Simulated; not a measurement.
# BaPbO3 (model cell, started as cubic perovskite with Pb in the octahedra), mode at q = (-0.5, -0.5, -0.5) of 163.4i cm⁻¹, pattern of space group no. 167: energy from the parent against largest atomic shift, fitted and tested on a withheld row

System: BaPbO3 (model cell, started as cubic perovskite with Pb in the octahedra), mode at q = (-0.5, -0.5, -0.5) of 163.4i cm⁻¹, pattern of space group no. 167, 2 Ba, 2 Pb and 6 O in the cell. Cell as run: a = 6.054, b = 6.054, c = 6.054 Å, angles 90.0, 60.0, 60.0°, 10 atoms. From the study “BaPbO3 (model cell, started as cubic perovskite with Pb in the octahedra): a soft mode frozen in”.

Method: DFT PBEsol, scalar-relativistic, plane waves, PAW; PAW set soft_1. Settings shared by all rows: cutoff 420 eV. Of the 4 patterns followed to their end from this parent, this one ends 0.888 meV/atom above the lowest, Imma. Another end point lies within 1 meV/atom; how such a difference moves with mesh and cutoff was not tested. Each path keeps the symmetry of its pattern, so a lower phase may lie along a pattern not tried. Spin-orbit coupling is left out, which can matter for the heavy elements here. The starting cell was built on a prototype and not taken from a measurement, so the phase need not exist.

The table, with one value held back:

| largest atomic shift (Å) | energy from the parent (meV/atom) |
| --- | --- |
| 0 | 0.00 |
| 0.04 | -0.70 |
| 0.08 | -2.75 |
| 0.14 | -7.98 |
| 0.22 | -17.21 |
| 0.32 | -27.05 |
| 0.45 | ? |
| 0.6 | 36.89 |

Q: Choose a law, fit it, and give the withheld energy from the parent (largest atomic shift = 0.45 Å).

**Law.** Measured from the parent, where it is zero, the energy is expanded in even powers of the amplitude, as for a mode whose two signs are alike. In symbols, E = c2 u² + c4 u⁴ + c6 u⁶, with energy from the parent in meV/atom.

**Fit.** Least squares on 6 rows gives c2 = -442.078, c4 = 1826.99 and c6 = -873.21.

| largest atomic shift (Å) | computed | fit | computed − fit |
| --- | --- | --- | --- |
| 0.04 | -0.70 | -0.703 | 0.003 |
| 0.08 | -2.75 | -2.755 | 0.005 |
| 0.14 | -7.98 | -7.969 | -0.011 |
| 0.22 | -17.21 | -17.216 | 0.006 |
| 0.32 | -27.05 | -27.049 | -0.001 |
| 0.6 | 36.89 | 36.889 | 0.001 |

The quadratic term is negative, so the parent is unstable along this mode; the fit's minimum lies at u = 0.366 Å, 28.5 meV/atom down.

**Prediction.** At largest atomic shift = 0.45 Å the law predicts -21.854 meV/atom. The computed value is -23.04 meV/atom, 1.186 below the prediction (5.4 % of it). The row lies between fitted rows, so this is an interpolation. The miss is 220 times the rms residual of the fit, 0.005.

So the prediction fails: the law follows the fitted rows but not this one.

Wall times in the study that this comes from, which may hold more runs than are used here (PBEsol, BaPbO3, cutoff 420 eV), all on 4 threads of Arm Neoverse V1, shared host:

| run | atoms | k-mesh | q-mesh | runs | wall time |
| --- | --- | --- | --- | --- | --- |
| SCF | 5 | 4×4×4 | – | 1 | 0.78 s |
| cell relaxation | 5 | 8×8×8 | – | 2 | 5.9 to 6.1 s each |
| DFPT phonons | 5 | 8×8×8 | – | 1 | 34 s |
| DFPT phonons | 5 | 8×8×8 | 4×4×4 | 1 | 13 min |
| SCF | 10 | 8×8×8 | – | 16 | 5.4 to 12 s each |
| cell relaxation | 10 | 8×8×8 | – | 2 | 21 to 72 s each |
| DFPT phonons | 10 | 8×8×8 | – | 1 | 13 min |

[Hosts, paths, dates, database ids (printed as entryN), source tags and the programs' standing remarks are cut or masked in the printed files.]
